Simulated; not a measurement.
# Se on Al(110), longbridge start, 2x2 cell: photoemission fingerprints

Aim: how the adsorbate changes the work function, the valence spectrum and the core levels in Se on Al(110), longbridge start, 2x2 cell.

Main program and level: unnamed code; DFT, PBE, plane-wave PAW, default files, scalar-relativistic.

**1. Set-up**

The cell holds 5 atoms: 5 Al. Cell: a = 4.040 Å, b = 2.857 Å, c = 20.713 Å, α = 90.0°, β = 90.0°, γ = 90.0°. It derives from Al. Vacuum lies along c.

**2. The clean face**

The clean face is the reference for what the added atoms change.

Input file input.yaml:

```yaml
crystal:
  lattice:
    - [4.04, 0.0, 0.0]
    - [0.0, 2.856711396, 0.0]
    - [0.0, 0.0, 20.713422792]
  atoms:
    - { symbol: Al, position: [0.0, 0.0, 0.637915951] }
    - { symbol: Al, position: [0.5, 0.5, 0.568957975] }
    - { symbol: Al, position: [0.0, 0.0, 0.5] }
    - { symbol: Al, position: [0.5, 0.5, 0.431042025] }
    - { symbol: Al, position: [0.0, 0.0, 0.362084049] }
kpoints:
  mp_grid: { grid: [10, 14, 1] }
scf:
  occupations: { method: fermi_dirac, width: 0.05 }
  n_extra_bands: 12
hamiltonian:
  xc: pbe
  pseudopotentials: { kind: paw }
output:
  forces: true
  write_potential: true
  volumetric_format: []
  dos:
    projected: true
    de: 0.05
    e_range: [-30, 12]
    method: { smearing: { sigma: 0.1, scheme: gaussian } }
efield:
  axis: 3
  dipole_correction: true
relax:
  f_tol: 0.03
  max_steps: 50
  constraints: [{ sites: [2, 3, 4] }]
```

Started as:

```
> dft run input.yaml --threads 4 --pin off --max-ram 12288MiB --backend cpu --events-out ev --progress --plain --runs-dir out
```

Numbers of over 12 decimals in the logs are rounded to 6 here.

Output:

```text
scf.n_extra_bands = 12 over 8 filled bands (N_el = 15.0): the run solves 20 bands
Engine: dft, aarch64-unknown-linux-gnu
Pseudopotentials: kind: paw
Pseudopotential: Al, paw, valence charge 3, recommended cutoff 420 eV (normal), Al.paw
Functional definition: PBE
  parameter kappa = 0.804
  parameter beta = 0.066725
  exchange = pbe_x(kappa = kappa, mu = beta*pi^2/3)
  correlation = pbe_c(beta = beta)
Crystal: 5 atoms, lattice volume = 239.056 Å³
Basis set: ecut = 420 eV, 4701 PW (Γ), exchange–correlation on 60×40×288 points (8 copies of the dense FFT grid, shifted against one another)
Bands: 20, of which v1, the nominal top of the filled ones, is band 8 counted from 1 (7 counted from 0)
Symmetry: 4 space group operations
k-points: 48 of 140
Non-local potential: Al, projectors of the file, l = 0: 2, l = 1: 2, l = 2: 1
PAW form: soft (Blöchl's): semilocal exchange-correlation on the pseudo side does not see the compensation charge
PAW one-centre angular grid: Al, 110 points (default); XC on 64 Gauss nodes
Initial density: superposition of atomic densities (neutral atoms: chi_scale 0, normalization atom), corrected by the library's trained network
Initial wavefunctions: pseudopotential atomic-orbital guess
Functional: x = pbe(κ = 0.804, μ = 0.219515), c = pbe(β = 0.066725)
SCF iter   1: F=—  HF=-2686.119539 eV  |F-HF|=—  |Δ(HF+E_count)|=         —  Δρ=1.16e-3  dr2=7.16e-3  ethr=1.77e-3  p=0.000 e·Å  D=2.50e-14 V/Å  ΔV_dip=-0.00 eV  dr2_dipole=3.52e-9  V_vac-E_F(+/−)=3.93/3.93 eV  ⟨swp⟩=8.6  Hψ=6964  notcnv=0  defer=47
efield: sawtooth ramp at fractional position 0.9500 (placed from the atoms, in the widest stretch of the axis that holds none; the zero of the levels goes with the place), width 0.1000; the density the first Hamiltonian is built on has a dipole p = 0.000 e·Å; the dipole correction subtracts the counter field D = 2.50e-14 V/Å, which shifts the + side's vacuum level by -0.00 eV against the − side's; the planar-averaged density in the ramp window peaks in size at 6.9e-5 e/Å³
preconditioner: auto → LDOS  [metal: Δε(μ)=0.082 eV  Ē_g=8.169 eV  σ=0.050 eV  W_gap=0.37  n_scr=20 (ndim 8)  ℏωp=9.3 eV  f_vac=0.499  D(μ)=1.21/eV (n_scr^D=6)  β→1.0]
SCF iter   2: F=—  HF=-2686.120031 eV  |F-HF|=—  |Δ(HF+E_count)|=   4.92e-4  Δρ=3.15e-4  dr2=1.13e-3  ethr=4.77e-5  p=0.000 e·Å  D=2.54e-6 V/Å  ΔV_dip=-0.00 eV  dr2_dipole=2.11e-8  V_vac-E_F(+/−)=3.91/3.91 eV  ⟨swp⟩=3.1  Hψ=2027  notcnv=0  defer=195
SCF iter   3: F=—  HF=-2686.120002 eV  |F-HF|=—  |Δ(HF+E_count)|=   2.91e-5  Δρ=1.07e-4  dr2=3.22e-4  ethr=7.50e-6  p=0.000 e·Å  D=3.57e-6 V/Å  ΔV_dip=-0.00 eV  dr2_dipole=6.88e-9  V_vac-E_F(+/−)=3.94/3.94 eV  ⟨swp⟩=1.9  Hψ=959  notcnv=0  defer=195
iter 4 did not close the SCF: its close was put off for the readings that it lacked (scf_convergence_deferred on its scf_iter line)
SCF iter   4: F=-2686.119968 eV  HF=-2686.119979 eV  |F-HF|=1.07e-5  |Δ(HF+E_count)|=   2.34e-5  Δρ=4.16e-5  dr2=1.68e-5  ethr=2.15e-6  p=0.000 e·Å  D=1.81e-7 V/Å  ΔV_dip=-0.00 eV  dr2_dipole=4.38e-10  V_vac-E_F(+/−)=3.93/3.93 eV  ⟨swp⟩=1.5  Hψ=871  notcnv=0  defer=195
iter 5 did not close the SCF: its close was put off for the readings that it lacked (scf_convergence_deferred on its scf_iter line)
SCF iter   5: F=-2686.119977 eV  HF=-2686.119977 eV  |F-HF|=2.89e-7  |Δ(HF+E_count)|=   1.55e-6  Δρ=1.11e-5  dr2=8.88e-7  ethr=1.12e-7  p=-0.000 e·Å  D=-7.37e-8 V/Å  ΔV_dip=0.00 eV  dr2_dipole=9.14e-13  V_vac-E_F(+/−)=3.93/3.93 eV  ⟨swp⟩=2.0  Hψ=983  notcnv=0  defer=195
SCF iter   6: F=-2686.119977 eV  HF=-2686.119977 eV  |F-HF|=8.60e-9  |Δ(HF+E_count)|=   1.55e-7  Δρ=1.70e-6  dr2=2.52e-8  ethr=5.92e-9  p=0.000 e·Å  D=1.23e-8 V/Å  ΔV_dip=-0.00 eV  dr2_dipole=2.39e-11  V_vac-E_F(+/−)=3.93/3.93 eV  ⟨swp⟩=13.7  Hψ=6762  notcnv=0
SCF 1 converged in 6 iterations: F = -2686.119977 eV  dr2 = 2.52e-8
  greatest PAW one-centre occupation: 0.486 electrons in one spin orbital (limit 2), on the Al atom at site 0 (counted from 0), in its partial waves of l = 0
relax step   1: F+E_penalty+E_count = -2686.11997722 eV  Δ(F+E_penalty+E_count) = +0.000e0 eV  max|allowed force component| = 2.312e-1 eV/Å  Δτ_max = 0.0000 Å  (6 SCF iters, dr2 threshold 2.25e-5 eV, accepted)
Initial density: handed on by an earlier stage of this run
Initial wavefunctions: those handed on with the density
iter 1 solved again at ethr=8.52e-5 eV; its pass at ethr=3.10e-3 eV (dr2=1.28e-2 eV) is discarded
SCF iter   1: F=—  HF=-2686.130650 eV  |F-HF|=—  |Δ(HF+E_count)|=         —  Δρ=1.25e-3  dr2=1.80e-2  ethr=8.52e-5  p=0.000 e·Å  D=4.06e-9 V/Å  ΔV_dip=-0.00 eV  dr2_dipole=3.64e-4  V_vac-E_F(+/−)=3.95/3.95 eV  ⟨swp⟩=2.2  Hψ=4997  notcnv=0  defer=211
efield: sawtooth ramp at fractional position 0.9500 (handed on by an earlier solve), width 0.1000; the density the first Hamiltonian is built on has a dipole p = 0.000 e·Å; the dipole correction subtracts the counter field D = 4.06e-9 V/Å, which shifts the + side's vacuum level by -0.00 eV against the − side's; the planar-averaged density in the ramp window peaks in size at 1.9e-6 e/Å³
eigensolver tolerance schedule calibrated: the retry pair's looser diagonalisation under-reported the residual by θ = 0.29 (0.19/decade); ethr = c·dr2/N_el runs at the constant in force after the calibration composes with the one it found (an armed cap, an earlier calibration), c = 2.9e-2
preconditioner: auto → LDOS  [metal: Δε(μ)=0.035 eV  Ē_g=8.217 eV  σ=0.050 eV  W_gap=0.17  n_scr=20 (ndim 8)  ℏωp=9.3 eV  f_vac=0.505  D(μ)=1.21/eV (n_scr^D=6)  β→1.0]
SCF iter   2: F=—  HF=-2686.129949 eV  |F-HF|=—  |Δ(HF+E_count)|=   7.00e-4  Δρ=9.30e-4  dr2=1.38e-2  ethr=3.48e-5  p=0.004 e·Å  D=3.35e-3 V/Å  ΔV_dip=-0.07 eV  dr2_dipole=3.40e-5  V_vac-E_F(+/−)=3.86/3.93 eV  ⟨swp⟩=2.1  Hψ=1500  notcnv=0  defer=211
SCF iter   3: F=—  HF=-2686.127578 eV  |F-HF|=—  |Δ(HF+E_count)|=   2.37e-3  Δρ=1.44e-4  dr2=3.76e-4  ethr=2.67e-5  p=-0.002 e·Å  D=-1.15e-3 V/Å  ΔV_dip=0.02 eV  dr2_dipole=1.05e-4  V_vac-E_F(+/−)=3.96/3.94 eV  ⟨swp⟩=2.4  Hψ=1300  notcnv=0  defer=211
SCF iter   4: F=—  HF=-2686.127764 eV  |F-HF|=—  |Δ(HF+E_count)|=   1.86e-4  Δρ=4.88e-5  dr2=3.88e-5  ethr=7.25e-7  p=-0.001 e·Å  D=-4.56e-4 V/Å  ΔV_dip=0.01 eV  dr2_dipole=1.78e-5  V_vac-E_F(+/−)=3.95/3.94 eV  ⟨swp⟩=2.4  Hψ=1279  notcnv=0  defer=211
SCF iter   5: F=-2686.127766 eV  HF=-2686.127766 eV  |F-HF|=2.83e-7  |Δ(HF+E_count)|=   1.84e-6  Δρ=9.88e-6  dr2=4.35e-7  ethr=6.45e-9  p=-0.001 e·Å  D=-7.66e-4 V/Å  ΔV_dip=0.02 eV  dr2_dipole=2.08e-10  V_vac-E_F(+/−)=3.96/3.94 eV  ⟨swp⟩=14.7  Hψ=7005  notcnv=0
SCF 2 converged in 5 iterations: F = -2686.127766 eV  dr2 = 4.35e-7
  greatest PAW one-centre occupation: 0.486 electrons in one spin orbital (limit 2), on the Al atom at site 4 (counted from 0), in its partial waves of l = 0
relax step   2: F+E_penalty+E_count = -2686.12776637 eV  Δ(F+E_penalty+E_count) = -7.789e-3 eV  max|allowed force component| = 7.217e-2 eV/Å  Δτ_max = 0.1059 Å  (5 SCF iters, dr2 threshold 3.34e-6 eV, accepted)
SCF iter   1: F=—  HF=-2686.129498 eV  |F-HF|=—  |Δ(HF+E_count)|=         —  Δρ=3.89e-4  dr2=1.83e-3  ethr=1.05e-4  p=-0.001 e·Å  D=-7.66e-4 V/Å  ΔV_dip=0.02 eV  dr2_dipole=4.94e-5  V_vac-E_F(+/−)=3.95/3.94 eV  ⟨swp⟩=2.9  Hψ=2610  notcnv=0  defer=206
efield: sawtooth ramp at fractional position 0.9500 (handed on by an earlier solve), width 0.1000; the density the first Hamiltonian is built on has a dipole p = -0.001 e·Å; the dipole correction subtracts the counter field D = -7.66e-4 V/Å, which shifts the + side's vacuum level by +0.02 eV against the − side's; the planar-averaged density in the ramp window peaks in size at 1.8e-6 e/Å³
preconditioner: auto → LDOS  [metal: Δε(μ)=0.084 eV  Ē_g=8.183 eV  σ=0.050 eV  W_gap=0.40  n_scr=20 (ndim 8)  ℏωp=9.3 eV  f_vac=0.502  D(μ)=1.20/eV (n_scr^D=6)  β→1.0]
SCF iter   2: F=—  HF=-2686.129417 eV  |F-HF|=—  |Δ(HF+E_count)|=   8.14e-5  Δρ=2.93e-4  dr2=1.80e-3  ethr=1.22e-5  p=-0.002 e·Å  D=-1.87e-3 V/Å  ΔV_dip=0.04 eV  dr2_dipole=4.84e-5  V_vac-E_F(+/−)=3.98/3.94 eV  ⟨swp⟩=2.5  Hψ=1768  notcnv=0  defer=206
SCF iter   3: F=—  HF=-2686.129141 eV  |F-HF|=—  |Δ(HF+E_count)|=   2.75e-4  Δρ=4.24e-5  dr2=3.10e-5  ethr=1.20e-5  p=-0.001 e·Å  D=-5.50e-4 V/Å  ΔV_dip=0.01 eV  dr2_dipole=7.82e-6  V_vac-E_F(+/−)=3.95/3.94 eV  ⟨swp⟩=1.9  Hψ=909  notcnv=0  defer=206
SCF iter   4: F=—  HF=-2686.129349 eV  |F-HF|=—  |Δ(HF+E_count)|=   2.08e-4  Δρ=2.29e-5  dr2=9.90e-6  ethr=2.07e-7  p=-0.001 e·Å  D=-6.30e-4 V/Å  ΔV_dip=0.01 eV  dr2_dipole=1.38e-6  V_vac-E_F(+/−)=3.95/3.94 eV  ⟨swp⟩=2.3  Hψ=1063  notcnv=0  defer=206
SCF iter   5: F=—  HF=-2686.129348 eV  |F-HF|=—  |Δ(HF+E_count)|=   1.23e-6  Δρ=6.53e-6  dr2=4.98e-7  ethr=6.60e-8  p=-0.001 e·Å  D=-6.02e-4 V/Å  ΔV_dip=0.01 eV  dr2_dipole=1.82e-8  V_vac-E_F(+/−)=3.95/3.94 eV  ⟨swp⟩=1.5  Hψ=862  notcnv=0  defer=206
SCF iter   6: F=-2686.129348 eV  HF=-2686.129348 eV  |F-HF|=1.70e-8  |Δ(HF+E_count)|=   7.66e-8  Δρ=1.76e-6  dr2=2.95e-8  ethr=6.67e-10  p=-0.001 e·Å  D=-5.95e-4 V/Å  ΔV_dip=0.01 eV  dr2_dipole=1.42e-9  V_vac-E_F(+/−)=3.95/3.94 eV  ⟨swp⟩=14.2  Hψ=6282  notcnv=0
SCF 3 converged in 6 iterations: F = -2686.129348 eV  dr2 = 2.95e-8
relax step   3: F+E_penalty+E_count = -2686.12934829 eV  Δ(F+E_penalty+E_count) = -1.582e-3 eV  max|allowed force component| = 9.191e-3 eV/Å  Δτ_max = 0.0261 Å  (6 SCF iters, accepted)
NSCF: frozen V_eff on 48 k-points
the search or the solves at the SCF's close seem to have found levels that the self-consistency loop had missed (the run counts 1). By its estimate they hold under 1e-12 electrons; where the run keeps them, the occupations were computed again with them
WARN: The output density's exchange-correlation potential varies sharply where the density is thin. Do not read a vacuum level from v_tot or v_xc, or from such a field of the output density. On a cell that repeats whose density bears no net charge and no dipole along the vacuum's axis use v_es (v_loc + v_h of the components); under efield.dipole_correction with no amplitude use v_es + v_field, which holds any externa [...]
SCF converged after 6 iterations
Free energy (F): -2686.129348 eV
Harris-Foulkes:  -2686.129348 eV  (|F-HF|=1.70e-8)
Internal energy: -2686.118474 eV  (E = F + TS)
E sigma→0 (E₀):  -2686.123911 eV
Entropy (-TS):   -0.010874 eV (-2.175 meV/atom)
Fermi energy:    0.254137 eV
Dipole field:    D = -0.000641 V/Å  (p = -0.000847 e·Å, saw-weighted, corrected)
Work function:   Φ+ = 3.9512 eV   Φ− = 3.9379 eV
Levels:          The Fermi level and band energies are counted from a zero that moves with the ramp; work functions are not
--- Per-component energies (eV) ---
  E_band       = -58.500525
  E_kinetic    = 107.408944
  E_local      = -2547.551007  (includes V_loc(G=0)·N_el)
  E_nonlocal   = 52.624563
  E_hartree    = 1243.384497
  E_xc         = -194.795620
  E_vxc        = -139.536822  (∫ρ·V_xc dr)
  E_paw        = -2336.535294  (= ΣΔE_a)
  E_vpaw       = -18.210691  (= ΣTr[D̂ρ^β])
  E_aug_tail   = -0.000011  (compensation charges beyond the density's cutoff)
  E_efield     = 0.000000  (sawtooth field / dipole correction)
  E_vefield    = -0.000167  (∫n·V_field dr)
  E_ewald      = 989.345453
  E_smearing   = -0.010874  (= −TS)
  E_closure    = -0.000000  (closes the sum)
  Σ components = -2686.129348   (vs F -2686.129348, Δ=0.00e0)
--- Forces (eV/Å), atoms counted from 1 ---
  atom   1  Al     0.00000000     0.00000000    -0.00053782
  atom   2  Al     0.00000000     0.00000000     0.00919118
  atom   3  Al     0.00000000     0.00000000    -0.15477733
  atom   4  Al     0.00000000     0.00000000    -0.07206193
  atom   5  Al     0.00000000     0.00000000     0.21816858
  max |Σ_I F_I| component: 1.73e-5 eV/Å
--- Band table (eV; the first three rows and the last of 48) ---
  k-point 0: bands = [... 4 lower, -2.2390, -0.8325, -0.6061, -0.5440, 0.9600, 1.9611, 2.2686, 3.5593, ... 8 higher]
  k-point 1: bands = [... 4 lower, -2.1544, -0.7464, -0.5216, -0.4605, 1.0451, 2.0457, 2.3444, 3.6160, ... 8 higher]
  k-point 2: bands = [... 4 lower, -1.9010, -0.5003, -0.2680, -0.2159, 1.2936, 2.2995, 2.4112, 2.5290, ... 8 higher]
  k-point 47: bands = [... 4 lower, -2.4293, -2.4273, -2.2389, -1.1171, -0.5273, 0.5844, 0.9245, 1.0878, ... 8 higher]
--- Relaxed structure (3 steps of the walk, 3 accepted, 0 SCFs on fresh bases) ---
  F+E_penalty+E_count = -2686.12934829 eV   max|allowed force component| = 9.191e-3 eV/Å
  atoms:
    - { symbol: Al, position: [0.0, 0.0, 0.634066] }
    - { symbol: Al, position: [0.5, 0.5, 0.568595] }
    - { symbol: Al, position: [0.0, 0.0, 0.5] }
    - { symbol: Al, position: [0.5, 0.5, 0.431042] }
    - { symbol: Al, position: [0.0, 0.0, 0.362084049] }
```

Run time: 25 s. Hardware: 4 threads of Arm Neoverse N1, shared host; peak memory 0.56 GiB; 96 s of CPU time.

The steps of the relaxation:

```
step  energy less that of the first step (eV)  largest force component (eV/Å)
   1                                   0.0000                          0.2312
   2                                  -0.0078                          0.0722
   3                                  -0.0094                          0.0092
```

Forces are held to the 4 operations that the run works with; a distortion that breaks them can't arise in this run.

The atoms that moved most (Å):

```
atom     dx     dy      dz  length
 Al1  0.000  0.000  -0.080   0.080
 Al2  0.000  0.000  -0.008   0.008
```

This step gave:

```
free energy                                    : -2686.1293 eV
energy at zero smearing                        : -2686.1239 eV
smearing term TS                               : 0.01087 eV
Fermi energy                                   : 0.2541 eV
symmetry operations                            : 4
zero of energy                                 : Fermi level
share of occupied states in no projected shell : 0.0158 of the occupied states in the window
DOS at the Fermi level                         : 1.192 states/eV/cell
work function, upper face                      : 3.951 eV
work function, lower face                      : 3.938 eV
```

The DOS has structure finer than the step of the table below, so its rows give means over 0.5 eV, whole bins alone (the curve runs from -12.4 to 5.72 eV). Peaks (eV: height): total -3.17: 2.92, -1.77: 2.68, 0.53: 3.32, 1.12: 3.38, 2.12: 3.90, 4.53: 4.38, 5.33: 5.05; Al 3p 0.53: 2.26, 1.12: 2.27, 2.02: 2.81, 3.02: 2.24, 3.42: 2.22, 4.03: 2.32, 4.53: 2.33; Al 3s -4.88: 0.975, -4.17: 0.858, -3.48: 0.871, -3.17: 0.919, 0.23: 0.877, 0.53: 0.883, 1.12: 0.917.

The DOS by E, zero at the Fermi level; means over each step; values in states/eV/cell:

```
E (eV)    total    Al 3p    Al 3s
 -11.5        0        0        0
 -11.0  0.00819  0.00157  0.00660
 -10.5    0.390    0.121    0.269
 -10.0    0.514    0.244    0.269
  -9.5    0.430    0.240    0.189
  -9.0    0.751    0.439    0.310
  -8.5    0.990    0.581    0.406
  -8.0    0.945    0.574    0.368
  -7.5     1.10    0.695    0.400
  -7.0    0.945    0.613    0.329
  -6.5     1.00    0.641    0.357
  -6.0     1.64     1.02    0.615
  -5.5     1.49    0.896    0.585
  -5.0     1.60    0.968    0.620
  -4.5     1.48    0.868    0.599
  -4.0     1.45    0.907    0.523
  -3.5     1.75     1.11    0.609
  -3.0     2.20     1.53    0.630
  -2.5     2.03     1.50    0.489
  -2.0     2.29     1.75    0.503
  -1.5     2.05     1.47    0.531
  -1.0     1.90     1.27    0.566
  -0.5     2.37     1.66    0.614
   0.0     1.83     1.15    0.590
   0.5     3.04     2.05    0.831
   1.0     2.79     1.87    0.763
   1.5     2.21     1.57    0.487
   2.0     3.09     2.19    0.600
   2.5     2.43     1.61    0.542
   3.0     2.96     1.94    0.574
   3.5     3.31     2.01    0.603
   4.0     3.69     2.05    0.570
   4.5     3.90     1.97    0.560
   5.0     4.41     1.94    0.454
```

Maxima picked by a test of local sharpness, so broad peaks and shoulders can be missing; peaks within 0.45 eV of a curve's cut are left out. Valence peaks, by row:

```
photon energy (eV)  binding energy (eV)  height (% of the maximum within 13 eV)  main shell  its share (%)
              21.2                 7.25                                   55.83       Al 3s          83.64
              21.2                 4.75                                   91.19       Al 3s          85.03
              21.2                  3.2                                   99.94       Al 3s          80.33
              21.2                  1.8                                   90.04       Al 3s          73.83
              21.2                 0.75                                     100       Al 3s          78.22
                60                  7.2                                   46.91       Al 3p          50.94
                60                 4.75                                   74.58       Al 3s          51.68
                60                  3.1                                   93.06       Al 3p          58.06
                60                 1.85                                   97.03       Al 3p          65.89
                60                  0.6                                     100       Al 3p          62.11
              1254                 7.25                                    56.3       Al 3s          86.57
              1254                 4.75                                   92.16       Al 3s          87.76
              1254                  3.2                                     100       Al 3s          83.81
              1254                  1.8                                   88.63       Al 3s          78.11
              1254                 0.75                                   99.56       Al 3s          82.02
              1487                 7.25                                   56.58       Al 3s           88.7
              1487                 4.75                                   92.82       Al 3s          89.72
              1487                  3.2                                     100       Al 3s           86.3
              1487                  1.8                                   87.69       Al 3s          81.29
              1487                  0.8                                   99.25       Al 3s          85.07
              5950                  7.3                                    57.7       Al 3s          97.59
              5950                 4.75                                   95.49       Al 3s          97.82
              5950                 3.25                                     100       Al 3s          97.07
              5950                 1.75                                    83.6       Al 3s          95.76
              5950                  0.8                                   97.97       Al 3s          96.71
```

(Continued in part 2 of 5.)

[Logs are printed without paths, hosts, clocks, repeated set-up lines and the standing remarks that a program may print on its own settings, such as how far it seeks lower states.]

[Hosts, paths, dates, database ids (printed as entryN), source tags and the programs' standing remarks are cut or masked in the printed files.]

[Maps of the electrostatic potential energy from the program leave out the sawtooth potential of an applied field or a dipole correction, so their vacuum need not be flat; work functions include it.]
